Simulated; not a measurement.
## Predicting a coupling of Pd/1 ML Co on Pd(001), 2 substrate layers, relaxed from a short series in in-plane strain

How does one exchange coupling of Pd/1 ML Co on Pd(001), 2 substrate layers, relaxed follow strain? One row of the series is withheld as a test of the fit.

Program: an electronic-structure code. Level of theory: LDA; plane-wave spin-polarised DFT, collinear, PAW, exchange couplings from one run's states; PAW set soft_1. Results are calculated unless marked as measured.

In doubt: warnings of the run leave room for a lower electronic state (in some of the runs), so energies may not be the lowest and differences between runs may mislead.

### 1. The starting structure

The cell holds 4 atoms: 3 Pd and 1 Co. Its edges and angles: a = 2.753 Å, b = 2.753 Å, c = 19.473 Å, α = 90.0°, β = 90.0°, γ = 90.0°. Relaxed from a cell built as: pseudomorphic film on a typed substrate lattice, hard-sphere layer spacings, unrelaxed, 14 A of vacuum. Vacuum lies along c.

### 2. The reference run

File input.yaml:

```yaml
crystal:
  lattice:
    - [2.752767, 0.0, 0.0]
    - [0.0, 2.752767, 0.0]
    - [0.0, 0.0, 19.472987]
  atoms:
    - { symbol: Pd, position: [0.0, 0.0, 0.36675118] }
    - { symbol: Pd, position: [0.5, 0.5, 0.46376227] }
    - { symbol: Co, position: [0.0, 0.0, 0.54824035], spin: 2.0 }
    - { symbol: Pd, position: [0.5, 0.5, 0.6306562] }
magnetization:
  spin_polarized: true
kpoints:
  mp_grid: { grid: [12, 12, 1] }
  band_path:
    path: [[0.0, 0.0, 0.0], [0.0, 0.5, 0.0], [0.5, 0.5, 0.0], [0.0, 0.0, 0.0]]
    npoints: 11
hamiltonian:
  xc: lda
  pseudopotentials: { kind: paw, paw: { folder: soft_1 }, xc_functional: pbe }
scf:
  occupations: { method: fermi_dirac, width: 0.1 }
  lower_state_search: "off"
output:
  write_bands: true
  eigenstates:
    nscf_kmesh: { grid: [22, 22, 1] }
    top_band: c54
    exchange_couplings: { magnetic: [{ species: Co }] }
checkpoint:
  read: ground.run
```

Started as:

```bash
$ dft run input.yaml --threads 4 --pin off --max-ram 8192MiB --backend cpu --events-out ev --progress --plain --runs-dir out
```

Numbers of over 12 decimals in the logs are rounded to 6 here.

Output:

```text
Engine: dft, aarch64-unknown-linux-gnu
Pseudopotentials: kind: paw
Pseudopotential: Pd, paw, valence charge 18, recommended cutoff 420 eV (normal), soft_1/Pd.paw
Pseudopotential: Co, paw, valence charge 17, recommended cutoff 420 eV (normal), soft_1/Co.paw
Functional definition: SPW92
  exchange = slater_x
  correlation = pw_c
Crystal: 4 atoms, lattice volume = 147.561 Å³
[...]
k-point 0 ↑: bands = [... 32 lower, 2.7757, 2.7757, 2.9836, 3.2231, 3.5747, 3.5747, 3.6855, 5.0432, ... 4 higher]
  k-point 1 ↑: bands = [... 32 lower, 2.5848, 2.9767, 3.1086, 3.1572, 3.3394, 3.5517, 3.6727, 5.3897, ... 4 higher]
  k-point 2 ↑: bands = [... 32 lower, 2.3906, 2.7906, 2.9280, 3.0679, 3.4512, 3.6754, 3.7354, 6.1257, ... 4 higher]
  k-point 27 ↓: bands = [... 32 lower, 4.2113, 4.2874, 4.4854, 4.5042, 7.3879, 7.3879, 10.4605, 10.4605, ... 4 higher]
[key lines of the parts left out:]
SCF converged after 3 iterations
Magnetization: 2.7621 μB (36.8810 up, 34.1190 down)
Free energy (F): -25594.668715 eV
Fermi energy:    3.818927 eV
```

The job ended after 10 min (4 threads of Arm Neoverse N1, shared host; peak memory 2.4 GiB).

The state is ferromagnetic, the couplings are taken by the formula for constrained moments, and E = −Σ J_ij e_i·e_j over ordered pairs of unit vectors. The series follows the Co–Co pairs at 2.75 Å that are the strongest in this run. The other runs scale the plane of the sheet and the atoms with it by 1 + ε, without relaxing, and converge the same order anew.

### 3. The series

| strain ε (%) | J (meV) | mean-field temperature (K) | largest moment (μB) | cheapest rotation on the mesh | gap |
| --- | --- | --- | --- | --- | --- |
| -4 | 19.04 | 913 | 1.89 | not negative | none |
| -2 | ? | ? | ? | ? | ? |
| 0 | 17.48 | 863 | 2.00 | not negative | none |
| +2 | 16.67 | 826 | 2.05 | not negative | none |

The cheapest rotation is the lowest energy of a small turn of the moments; a negative one marks a state that is not the lowest by its couplings. Wanted: J at strain ε = -2 %.

### 4. The fit

J is a net of several terms, and no law is assured; as a first guess try a power of the distance, |J| ∝ d^(−n), a straight line of ln|J| against ln(1 + ε): ln|J| = a + b ln(1 + ε), with n = −b.

| x = ln(1 + ε) | y = ln\|J\| | x − x̄ | y − ȳ | fit |
| --- | --- | --- | --- | --- |
| -0.04082 | 2.947 | -0.0338 | 0.0728 | 2.947 |
| 0 | 2.861 | 0.00701 | -0.0127 | 2.858 |
| 0.01980 | 2.814 | 0.0268 | -0.0601 | 2.815 |

With x̄ = -0.007006 and ȳ = 2.874, least squares gives b = Σ(x − x̄)(y − ȳ)/Σ(x − x̄)² = -2.178 and a = ȳ − b x̄ = 2.858. At x = -0.02020 the line gives y = 2.902, so J = 18.2 meV.

### 5. What came out

| Property | Result |
| --- | --- |
| J predicted by the fit | 18.2 meV |
| J of the withheld run | 18.3 meV |
| mean-field temperature of the withheld run | 892 K |
| largest moment of the withheld run | 1.95 μB |
| its cheapest rotation and gap | not negative, none |

**Reading.** The fit predicts 18.2 meV, and the withheld run gave 18.3 meV: a miss of under 1 %. The line holds the rows used within 1 % of J. The mean exponent is n = 2.2; between neighbouring rows it runs from 2.1 to 2.4. In 4 of the 4 runs the program gave no Tyablikov temperature (low dimensional).

What this leaves open: Computed site moments are counted inside spheres whose size follows the cell. Atoms were strained with the cell and not relaxed. Temperatures are mean-field values for classical spins, which lie above the model's own transition. Against total energies, these couplings put the other orders at 144 meV («antiferro q=(0,1/2,0) +−», self-consistent 152) and 148 meV («antiferro q=(1/2,1/2,0) +−», self-consistent 159) a magnetic atom above «ferro +» (free energies at a smearing of 0.1 eV; pairs out to 8.3 Å, the last 1 Å of which moves the sums by up to 0.87 meV; q in fractions of the reciprocal vectors of the smallest cell). The self-consistent state leaves out spin–orbit coupling, though moments sit on 4d or 5d atoms. The program's own search for lower states was off in the run that this rests on.

[Logs and program files are shortened in this print: banners, set-up blocks, solver, clock and traceback lines can be left out without a mark of their own.]

[Logs are printed without paths, hosts, clocks, repeated set-up lines and the standing remarks that a program may print on its own settings, such as how far it seeks lower states.]

[Hosts, paths, dates, database ids (printed as entryN), source tags and the programs' standing remarks are cut or masked in the printed files.]

[Where a cell is said to come from a database of computed structures, the database is the Materials Project.]
